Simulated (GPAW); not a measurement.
# 1T-ZrSeTe monolayer: work function by functional and basis

Wanted: work functions and dipole of 1T-ZrSeTe monolayer, with the cost of each level.

Method: GPAW, PAW setups; layer in a repeated cell with vacuum, relaxation of atoms and in-plane cell, in the first sound run; inputs show where later runs differ, in GPAW 26.7.0.

Report form: the programs' logs are mostly left out.

### Step 1. Set-up

The cell holds 3 atoms: 1 Te, 1 Zr and 1 Se. Cell: a = 3.885 Å, b = 3.885 Å, c = 17.622 Å, α = 90.0°, β = 90.0°, γ = 120.0°. Vacuum lies along c.

Coordinates:

```
Te Zr Se
1.0
     3.88500    0.00000    0.00000
    -1.94250    3.36451    0.00000
     0.00000    0.00000   17.62200
Te Zr Se
1 1 1
Direct
  0.66667 0.33333 0.39723
  0.00000 0.00000 0.50814
  0.33333 0.66667 0.60277
```

### Step 2. Relaxing the atoms

The atoms are relaxed first, since the surface dipole, and with it the work function, follows the positions of the outer layers.

run.py

```python
import json
import numpy as np
from ase import Atoms
from ase.filters import FrechetCellFilter
from ase.optimize import BFGS
from gpaw import GPAW, PW

slab = Atoms(
    ['Te', 'Zr', 'Se'],
    positions=[
        [1.94250, 1.12150, 7.00000],
        [0.00000, 0.00000, 8.95437],
        [-0.00000, 2.24301, 10.62198]],
    cell=[[3.885, 0.0, 0.0], [-1.9425, 3.36451, 0.0], [0.0, 0.0, 17.622]],
    pbc=[True, True, True])

slab.calc = GPAW(mode=PW(600), xc='PBE', kpts={'size': (9, 9, 1), 'gamma': True},
                 occupations={'name': 'fermi-dirac', 'width': 0.05}, nbands='160%',
                 convergence={'density': 1e-05}, maxiter=200,
                 symmetry={'tolerance': 1e-3}, txt='slab.txt')
result = {}
# The in-plane cell is free; stress needs a cell that repeats along all three vectors
path = []
opt = BFGS(FrechetCellFilter(slab, mask=[1, 1, 0, 0, 0, 1]), maxstep=0.2)
opt.attach(lambda: path.append((slab.get_potential_energy(), slab.positions.tolist(), slab.get_forces().tolist())))
result['relaxed'] = bool(opt.run(fmax=0.02, steps=45))
result['path'] = path
result['cell'] = slab.cell.tolist()
print('in-plane lattice', slab.cell.cellpar().round(4)[[0, 1, 5]])
energy = slab.get_potential_energy()
fermi = slab.calc.get_fermi_level()
v = slab.calc.get_electrostatic_potential().mean((0, 1)) - fermi
n = slab.calc.get_pseudo_density().mean((0, 1))
L = slab.cell[2, 2]
z = np.arange(len(v)) * L / len(v)
low, high = slab.positions[:, 2].min(), slab.positions[:, 2].max()
below, above = np.interp([low - 4.8, high + 4.8], z, v)
slopes = [np.interp(x, z, np.gradient(v, z)) for x in (low - 4.8, high + 4.8)]
eps = np.array([[slab.calc.get_eigenvalues(k, s) for k in range(len(slab.calc.get_ibz_k_points()))]
                for s in range(slab.calc.get_number_of_spins())]) - fermi
top, bottom = eps[eps < 0].max(), eps[eps > 0].min()
dipole = slab.get_dipole_moment()[2]
print(f'energy {energy:.4f} eV, Fermi level {fermi:.4f} eV, dipole {dipole:.5f} e A')
print(f'potential 4.8 A off the faces, from the Fermi level: lower {below:.4f} eV, upper {above:.4f} eV')
print(f'slope of the potential there: lower {slopes[0]:.5f}, upper {slopes[1]:.5f} eV/A')
print(f'nearest levels on the mesh: {top:.4f} and {bottom:.4f} eV')
print('magnetic moment', round(slab.get_magnetic_moment(), 3))
result.update(energy=energy, fermi=fermi, dipole=dipole, below=below, above=above, slopes=slopes, edges=[top, bottom],
              z=z.tolist(), v=v.tolist(), n=n.tolist(), positions=slab.positions.tolist(),
              forces=slab.get_forces(apply_constraint=False).tolist(), moments=slab.get_magnetic_moments().tolist())
json.dump(result, open('result.json', 'w'))
```

Run with:

```
$ OMP_NUM_THREADS=1 OPENBLAS_NUM_THREADS=1 python run.py
```

The job ended after 4.2 min (1 thread of Intel Xeon Platinum 8375C at 2.90GHz (Ice Lake), shared host; peak memory 0.43 GiB).

This step gave:

- dipole along the normal: -0.002191 e·Å
- levels nearest the Fermi level on the mesh: -0.2981, 0.04191 eV from the Fermi level

Table of electrostatic potential energy of an electron (without an applied field's), less the Fermi level, planar mean by z:

| z (Å) | electrostatic potential energy of an electron (without an applied field's), less the Fermi level, planar mean (eV) |
| --- | --- |
| 0.0 | 4.91 |
| 0.5 | 4.91 |
| 1.0 | 4.91 |
| 1.5 | 4.91 |
| 2.0 | 4.91 |
| 2.5 | 4.91 |
| 3.0 | 4.91 |
| 3.5 | 4.90 |
| 4.0 | 4.90 |
| 4.5 | 4.87 |
| 5.0 | 4.76 |
| 5.5 | 4.31 |
| 6.0 | 2.49 |
| 6.5 | -4.06 |
| 7.0 | -15.5 |
| 7.5 | -10.2 |
| 8.0 | -3.33 |
| 8.5 | -8.10 |
| 9.0 | -15.4 |
| 9.5 | -8.71 |
| 10.0 | -7.63 |
| 10.5 | -14.3 |
| 11.0 | -2.94 |
| 11.5 | 3.05 |
| 12.0 | 4.51 |
| 12.5 | 4.83 |
| 13.0 | 4.90 |
| 13.5 | 4.91 |
| 14.0 | 4.92 |
| 14.5 | 4.92 |
| 15.0 | 4.92 |
| 15.5 | 4.91 |
| 16.0 | 4.91 |
| 16.5 | 4.91 |
| 17.0 | 4.91 |
| 17.5 | 4.91 |

The pseudo valence density, planar mean oscillates, so the rows of the table below give means over windows of 1 Å about each position, cut where the curve ends. Its maxima inside the range that stand out by 2 % of the span (Å: e/Å³): 6.5: 0.246, 7.8: 0.301, 9.0: 0.837, 10.9: 0.287. Its minima: 7.0: 0.0986, 8.1: 0.270, 10.6: 0.194.

Table of pseudo valence density, planar mean by z; means over each step:

z (Å), pseudo valence density, planar mean (e/Å³) and a bar:
```
        3      0.000 
        4      0.001 
        5      0.009 
        6      0.113 #####
        7      0.184 ########
        8      0.301 ##############
        9      0.653 ##############################
       10      0.339 ################
       11      0.212 ##########
       12      0.031 #
       13      0.001 
       14      0.000
```

The relaxation lowered the energy of the cell by 0.158 eV (energies extrapolated to zero smearing; the optimiser's log prints free energies). The largest force left on a free atom is 0.015 eV/Å.

### Step 3. Plane waves, PBE

With the geometry fixed, the planar mean of the potential gives the vacuum level on each side.

This step: GPAW, PAW setups; slab in vacuum (GPAW 26.7.0).

The cell differs from the one that the last finished run ended in (c 17.622 → 17.370 Å).

run.py: that of step 2 with these lines changed.

```diff
@@ -3,4 +3,2 @@
 from ase import Atoms
-from ase.filters import FrechetCellFilter
-from ase.optimize import BFGS
 from gpaw import GPAW, PW
@@ -10,21 +8,14 @@
     positions=[
-        [1.94250, 1.12150, 7.00000],
-        [0.00000, 0.00000, 8.95437],
-        [-0.00000, 2.24301, 10.62198]],
-    cell=[[3.885, 0.0, 0.0], [-1.9425, 3.36451, 0.0], [0.0, 0.0, 17.622]],
-    pbc=[True, True, True])
+        [1.93854, 1.11921, 7.00000],
+        [-0.00000, -0.00000, 8.88747],
+        [-0.00000, 2.23844, 10.37001]],
+    cell=[[3.87708, 0.0, 0.0], [-1.93854, 3.35765, 0.0], [0.0, 0.0, 17.37]],
+    pbc=[True, True, False])
 
-slab.calc = GPAW(mode=PW(600), xc='PBE', kpts={'size': (9, 9, 1), 'gamma': True},
+slab.calc = GPAW(mode=PW(400), xc='PBE', kpts={'size': (9, 9, 1), 'gamma': True},
                  occupations={'name': 'fermi-dirac', 'width': 0.05}, nbands='160%',
                  convergence={'density': 1e-05}, maxiter=200,
+                 poissonsolver={'dipolelayer': 'xy'},
                  symmetry={'tolerance': 1e-3}, txt='slab.txt')
 result = {}
-# The in-plane cell is free; stress needs a cell that repeats along all three vectors
-path = []
-opt = BFGS(FrechetCellFilter(slab, mask=[1, 1, 0, 0, 0, 1]), maxstep=0.2)
-opt.attach(lambda: path.append((slab.get_potential_energy(), slab.positions.tolist(), slab.get_forces().tolist())))
-result['relaxed'] = bool(opt.run(fmax=0.02, steps=45))
-result['path'] = path
-result['cell'] = slab.cell.tolist()
-print('in-plane lattice', slab.cell.cellpar().round(4)[[0, 1, 5]])
 energy = slab.get_potential_energy()
```

Wall time 17 s (1 thread); peak memory 0.2 GiB.

This step gave:

* dipole along the normal: -0.001652 e·Å
* levels nearest the Fermi level on the mesh: -0.2975, 0.04189 eV from the Fermi level
* upper work function: 4.922 eV
* lower work function: 4.902 eV

Table of electrostatic potential energy of an electron (without an applied field's), less the Fermi level, planar mean by z:

| z (Å) | electrostatic potential energy of an electron (without an applied field's), less the Fermi level, planar mean (eV) |
| --- | --- |
| 0.0 | 4.91 |
| 0.5 | 4.90 |
| 1.0 | 4.90 |
| 1.5 | 4.90 |
| 2.0 | 4.90 |
| 2.5 | 4.90 |
| 3.0 | 4.90 |
| 3.5 | 4.90 |
| 4.0 | 4.89 |
| 4.5 | 4.86 |
| 5.0 | 4.71 |
| 5.5 | 4.10 |
| 6.0 | 1.68 |
| 6.5 | -6.53 |
| 7.0 | -16.2 |
| 7.5 | -7.86 |
| 8.0 | -3.44 |
| 8.5 | -10.2 |
| 9.0 | -14.9 |
| 9.5 | -7.34 |
| 10.0 | -9.30 |
| 10.5 | -12.9 |
| 11.0 | -0.996 |
| 11.5 | 3.57 |
| 12.0 | 4.63 |
| 12.5 | 4.86 |
| 13.0 | 4.91 |
| 13.5 | 4.92 |
| 14.0 | 4.92 |
| 14.5 | 4.92 |
| 15.0 | 4.92 |
| 15.5 | 4.92 |
| 16.0 | 4.92 |
| 16.5 | 4.92 |
| 17.0 | 4.92 |

The pseudo valence density, planar mean oscillates, so the rows of the table below give means over windows of 1 Å about each position, cut where the curve ends. Its maxima inside the range that stand out by 2 % of the span (Å: e/Å³): 6.4: 0.249, 7.5: 0.302, 8.8: 0.804, 10.7: 0.293. Its minima: 7.1: 0.110, 7.9: 0.270, 10.3: 0.201.

Pseudo valence density, planar mean against z; means over each step:

| z (Å) | pseudo valence density, planar mean (e/Å³) |
| --- | --- |
| 3 | 4.4e-5 |
| 4 | 7.1e-4 |
| 5 | 0.0126 |
| 6 | 0.135 |
| 7 | 0.188 |
| 8 | 0.325 |
| 9 | 0.646 |
| 10 | 0.316 |
| 11 | 0.197 |
| 12 | 0.0232 |
| 13 | 0.00110 |
| 14 | 5.1e-5 |

The potential is flat to 1.9e-4 eV/Å where it is read, so the vacuum is wide enough.

### Step 4. Self-consistent run: xc = "RPBE"

The same geometry under RPBE, to see how far the functional moves the levels against the vacuum.

run.py: that of step 3 with these lines changed.

```diff
@@ -14,3 +14,3 @@
 
-slab.calc = GPAW(mode=PW(400), xc='PBE', kpts={'size': (9, 9, 1), 'gamma': True},
+slab.calc = GPAW(mode=PW(400), xc='RPBE', kpts={'size': (9, 9, 1), 'gamma': True},
                  occupations={'name': 'fermi-dirac', 'width': 0.05}, nbands='160%',
```

Elapsed: 16 s, on 1 thread; peak memory 0.19 GiB.

Numbers from this step:

* dipole along the normal: -0.002166 e·Å
* levels nearest the Fermi level on the mesh: -0.3179, 0.04250 eV from the Fermi level
* upper work function: 4.816 eV
* lower work function: 4.789 eV

Electrostatic potential energy of an electron (without an applied field's), less the Fermi level, planar mean against z:

| z (Å) | electrostatic potential energy of an electron (without an applied field's), less the Fermi level, planar mean (eV) |
| --- | --- |
| 0.0 | 4.80 |
| 0.5 | 4.79 |
| 1.0 | 4.79 |
| 1.5 | 4.79 |
| 2.0 | 4.79 |
| 2.5 | 4.79 |
| 3.0 | 4.79 |
| 3.5 | 4.79 |
| 4.0 | 4.78 |
| 4.5 | 4.74 |
| 5.0 | 4.59 |
| 5.5 | 3.98 |
| 6.0 | 1.57 |
| 6.5 | -6.64 |
| 7.0 | -16.3 |
| 7.5 | -7.96 |
| 8.0 | -3.55 |
| 8.5 | -10.3 |
| 9.0 | -15.1 |
| 9.5 | -7.45 |
| 10.0 | -9.42 |
| 10.5 | -13.0 |
| 11.0 | -1.11 |
| 11.5 | 3.46 |
| 12.0 | 4.52 |
| 12.5 | 4.75 |
| 13.0 | 4.80 |
| 13.5 | 4.81 |
| 14.0 | 4.82 |
| 14.5 | 4.82 |
| 15.0 | 4.82 |
| 15.5 | 4.82 |
| 16.0 | 4.82 |
| 16.5 | 4.82 |
| 17.0 | 4.82 |

The pseudo valence density, planar mean oscillates, so the rows of the table below give means over windows of 1 Å about each position, cut where the curve ends. Its maxima inside the range that stand out by 2 % of the span (Å: e/Å³): 6.4: 0.249, 7.5: 0.301, 8.8: 0.804, 10.7: 0.293. Its minima: 7.1: 0.111, 7.9: 0.270, 10.3: 0.201.

Table of pseudo valence density, planar mean by z; means over each step:

z (Å), pseudo valence density, planar mean (e/Å³) and a bar:
```
        3      0.000 
        4      0.001 
        5      0.013 #
        6      0.135 ######
        7      0.188 #########
        8      0.324 ###############
        9      0.646 ##############################
       10      0.316 ###############
       11      0.197 #########
       12      0.023 #
       13      0.001 
       14      0.000
```

Force by atom:

| atom | x (eV/Å) | y (eV/Å) | z (eV/Å) | size |
| --- | --- | --- | --- | --- |
| Te1 | 0.000 | 0.000 | -0.193 | 0.193 |
| Zr2 | 0.000 | 0.000 | -0.020 | 0.020 |
| Se3 | 0.000 | 0.000 | 0.213 | 0.213 |

The upper face's work function is 4.816 eV, against 4.922 eV in the first plane-wave PBE run at this geometry.

### Step 5. OptPBE vdW: xc = "optPBE-vdW"

The same geometry under optPBE-vdW, to see how far the functional moves the levels against the vacuum (the van der Waals functionals take revPBE setups).

run.py: that of step 4 with these lines changed.

```diff
@@ -14,3 +14,3 @@
 
-slab.calc = GPAW(mode=PW(400), xc='RPBE', kpts={'size': (9, 9, 1), 'gamma': True},
+slab.calc = GPAW(mode=PW(400), xc='optPBE-vdW', kpts={'size': (9, 9, 1), 'gamma': True},
                  occupations={'name': 'fermi-dirac', 'width': 0.05}, nbands='160%',
```

Run time: 26 s. Hardware: 1 thread; peak memory 0.33 GiB.

This step gave:

```yaml
dipole_along_the_normal: -0.001046 e·Å
levels_nearest_the_fermi_level_on_the_mesh: -0.3380, 0.04393 eV from the Fermi level
upper_work_function: 5.089 eV
lower_work_function: 5.077 eV
```

The upper face's work function is 5.089 eV, against 4.922 eV in the first plane-wave PBE run at this geometry.

### Step 6. Self-consistent run: xc = "vdW-DF2"

The same geometry under vdW-DF2, to see how far the functional moves the levels against the vacuum (the van der Waals functionals take revPBE setups).

run.py: that of step 5 with these lines changed.

```diff
@@ -14,3 +14,3 @@
 
-slab.calc = GPAW(mode=PW(400), xc='optPBE-vdW', kpts={'size': (9, 9, 1), 'gamma': True},
+slab.calc = GPAW(mode=PW(400), xc='vdW-DF2', kpts={'size': (9, 9, 1), 'gamma': True},
                  occupations={'name': 'fermi-dirac', 'width': 0.05}, nbands='160%',
```

It took 26 s on 1 thread; peak memory 0.33 GiB.

This step gave:

```yaml
dipole_along_the_normal: 8.94e-5 e·Å
levels_nearest_the_fermi_level_on_the_mesh: -0.3739, 0.04748 eV from the Fermi level
upper_work_function: 5.172 eV
lower_work_function: 5.175 eV
```

The upper face's work function is 5.172 eV, against 4.922 eV in the first plane-wave PBE run at this geometry.

### Step 7. Self-consistent run: xc = "revPBE"

The same geometry under revPBE, to see how far the functional moves the levels against the vacuum.

run.py: that of step 6 with these lines changed.

```diff
@@ -14,3 +14,3 @@
 
-slab.calc = GPAW(mode=PW(400), xc='vdW-DF2', kpts={'size': (9, 9, 1), 'gamma': True},
+slab.calc = GPAW(mode=PW(400), xc='revPBE', kpts={'size': (9, 9, 1), 'gamma': True},
                  occupations={'name': 'fermi-dirac', 'width': 0.05}, nbands='160%',
```

Wall time 16 s (1 thread); peak memory 0.19 GiB.

This step gave:

* dipole along the normal: -0.001980 e·Å
* levels nearest the Fermi level on the mesh: -0.3125, 0.04226 eV from the Fermi level
* upper work function: 4.821 eV
* lower work function: 4.796 eV

The upper face's work function is 4.821 eV, against 4.922 eV in the first plane-wave PBE run at this geometry.

### Step 8. Self-consistent run: xc = "LDA"

The same geometry under LDA, to see how far the functional moves the levels against the vacuum.

run.py: that of step 7 with these lines changed.

```diff
@@ -14,3 +14,3 @@
 
-slab.calc = GPAW(mode=PW(400), xc='revPBE', kpts={'size': (9, 9, 1), 'gamma': True},
+slab.calc = GPAW(mode=PW(400), xc='LDA', kpts={'size': (9, 9, 1), 'gamma': True},
                  occupations={'name': 'fermi-dirac', 'width': 0.05}, nbands='160%',
```

It took 16 s on 1 thread; peak memory 0.19 GiB.

Numbers from this step:

| Item | Value |
| --- | --- |
| dipole along the normal | -5.81e-4 e·Å |
| levels nearest the Fermi level on the mesh | -0.2630, 0.04131 eV from the Fermi level |
| upper work function | 5.198 eV |
| lower work function | 5.193 eV |

Table of electrostatic potential energy of an electron (without an applied field's), less the Fermi level, planar mean by z:

| z (Å) | electrostatic potential energy of an electron (without an applied field's), less the Fermi level, planar mean (eV) |
| --- | --- |
| 0.0 | 5.20 |
| 0.5 | 5.19 |
| 1.0 | 5.19 |
| 1.5 | 5.19 |
| 2.0 | 5.19 |
| 2.5 | 5.19 |
| 3.0 | 5.19 |
| 3.5 | 5.19 |
| 4.0 | 5.18 |
| 4.5 | 5.15 |
| 5.0 | 5.00 |
| 5.5 | 4.40 |
| 6.0 | 1.99 |
| 6.5 | -6.20 |
| 7.0 | -15.9 |
| 7.5 | -7.52 |
| 8.0 | -3.11 |
| 8.5 | -9.89 |
| 9.0 | -14.6 |
| 9.5 | -7.01 |
| 10.0 | -8.97 |
| 10.5 | -12.6 |
| 11.0 | -0.702 |
| 11.5 | 3.84 |
| 12.0 | 4.91 |
| 12.5 | 5.14 |
| 13.0 | 5.19 |
| 13.5 | 5.20 |
| 14.0 | 5.20 |
| 14.5 | 5.20 |
| 15.0 | 5.20 |
| 15.5 | 5.20 |
| 16.0 | 5.20 |
| 16.5 | 5.20 |
| 17.0 | 5.20 |

The upper face's work function is 5.198 eV, against 4.922 eV in the first plane-wave PBE run at this geometry.

### Step 9. Real-space grid: mode = "fd"

A real-space grid is a second complete basis, so it checks the plane-wave result.

run.py: that of step 8 with these lines changed.

```diff
@@ -3,3 +3,3 @@
 from ase import Atoms
-from gpaw import GPAW, PW
+from gpaw import GPAW
 
@@ -14,3 +14,3 @@
 
-slab.calc = GPAW(mode=PW(400), xc='LDA', kpts={'size': (9, 9, 1), 'gamma': True},
+slab.calc = GPAW(mode='fd', h=0.18, xc='PBE', kpts={'size': (9, 9, 1), 'gamma': True},
                  occupations={'name': 'fermi-dirac', 'width': 0.05}, nbands='160%',
```

Elapsed: 69 s, on 1 thread; peak memory 0.45 GiB.

Numbers from this step:

| Quantity | Value |
| --- | --- |
| dipole along the normal | -0.001351 e·Å |
| levels nearest the Fermi level on the mesh | -0.2981, 0.04192 eV from the Fermi level |
| upper work function | 4.921 eV |
| lower work function | 4.902 eV |

The upper face's work function is 4.921 eV, against 4.922 eV in the first plane-wave PBE run at this geometry.

### Step 10. Atomic orbitals: mode = "lcao"

Atom-centred orbitals end a few angstrom from the surface, which tests how much the density's tail matters.

run.py: that of step 9 with these lines changed.

```diff
@@ -14,4 +14,4 @@
 
-slab.calc = GPAW(mode='fd', h=0.18, xc='PBE', kpts={'size': (9, 9, 1), 'gamma': True},
-                 occupations={'name': 'fermi-dirac', 'width': 0.05}, nbands='160%',
+slab.calc = GPAW(mode='lcao', basis='dzp', h=0.18, xc='PBE', kpts={'size': (9, 9, 1), 'gamma': True},
+                 occupations={'name': 'fermi-dirac', 'width': 0.05}, nbands='120%',
                  convergence={'density': 1e-05}, maxiter=200,
```

Elapsed: 78 s, on 1 thread; peak memory 0.31 GiB.

This step gave:

| Quantity | Value |
| --- | --- |
| dipole along the normal | -0.01010 e·Å |
| levels nearest the Fermi level on the mesh | -0.2854, 0.04037 eV from the Fermi level |
| upper work function | 4.935 eV |
| lower work function | 4.794 eV |

The upper face's work function is 4.935 eV, against 4.922 eV in the first plane-wave PBE run at this geometry.

### Step 11. The ladder

Times are for 1 thread of Intel Xeon Platinum 8375C at 2.90GHz (Ice Lake), shared host. Results by setting:

| no. | run | upper work function (eV) | lower work function (eV) | time | memory (GiB) |
| --- | --- | --- | --- | --- | --- |
| 1 | pw | 4.922 | 4.902 | 17 s | 0.2 |
| 2 | RPBE | 4.816 | 4.789 | 16 s | 0.19 |
| 3 | optPBE vdW | 5.089 | 5.077 | 26 s | 0.33 |
| 4 | vdW DF2 | 5.172 | 5.175 | 26 s | 0.33 |
| 5 | revPBE | 4.821 | 4.796 | 16 s | 0.19 |
| 6 | LDA | 5.198 | 5.193 | 16 s | 0.19 |
| 7 | fd | 4.921 | 4.902 | 69 s | 0.45 |
| 8 | lcao | 4.935 | 4.794 | 78 s | 0.31 |

### Step 12. Side by side

Results and costs are gathered.

This step: comparison of work functions, dipole and cost (GPAW 26.7.0).

Ladder, by row:

| step | code | work function, upper (eV) | work function, lower (eV) | dipole (e Å) | wall time (s) | peak memory (GiB) | threads |
| --- | --- | --- | --- | --- | --- | --- | --- |
| pw | GPAW | 4.922 | 4.902 | -0.001652 | 17 | 0.2 | 1 |
| RPBE | GPAW | 4.816 | 4.789 | -0.002166 | 16.41 | 0.19 | 1 |
| optPBE-vdW | GPAW | 5.089 | 5.077 | -0.001046 | 25.88 | 0.33 | 1 |
| vdW-DF2 | GPAW | 5.172 | 5.175 | 8.94e-5 | 25.85 | 0.33 | 1 |
| revPBE | GPAW | 4.821 | 4.796 | -0.00198 | 15.71 | 0.19 | 1 |
| LDA | GPAW | 5.198 | 5.193 | -5.81e-4 | 15.68 | 0.19 | 1 |
| fd | GPAW | 4.921 | 4.902 | -0.001351 | 68.98 | 0.45 | 1 |
| lcao | GPAW | 4.935 | 4.794 | -0.0101 | 78.04 | 0.31 | 1 |

### Step 13. Results

```yaml
work_function_upper_and_lower_face: 4.922 and 4.902 eV
dipole_along_the_normal: -0.00165 e Å
```

With plane waves and PBE the work function is 4.92 eV on the upper face and 4.90 eV on the lower. Over the sound runs of the table the upper face's work function spans 4.816 (RPBE) to 5.198 eV (LDA). The small printed dipole stands for a step of 23 meV from the lower to the upper face, and the probes find 20 meV; values this small are near the numerical noise of both. A level lies at the Fermi level, so the layer came out without a gap at this level of theory, however far the next level lies. The layer's cell and atoms come from the relaxation; spin-orbit coupling and temperature are left out.

[Logs are printed without paths, hosts, clocks, repeated set-up lines and the standing remarks that a program may print on its own settings, such as how far it seeks lower states.]

[Hosts, paths, dates, database ids (printed as entryN), source tags and the programs' standing remarks are cut or masked in the printed files.]
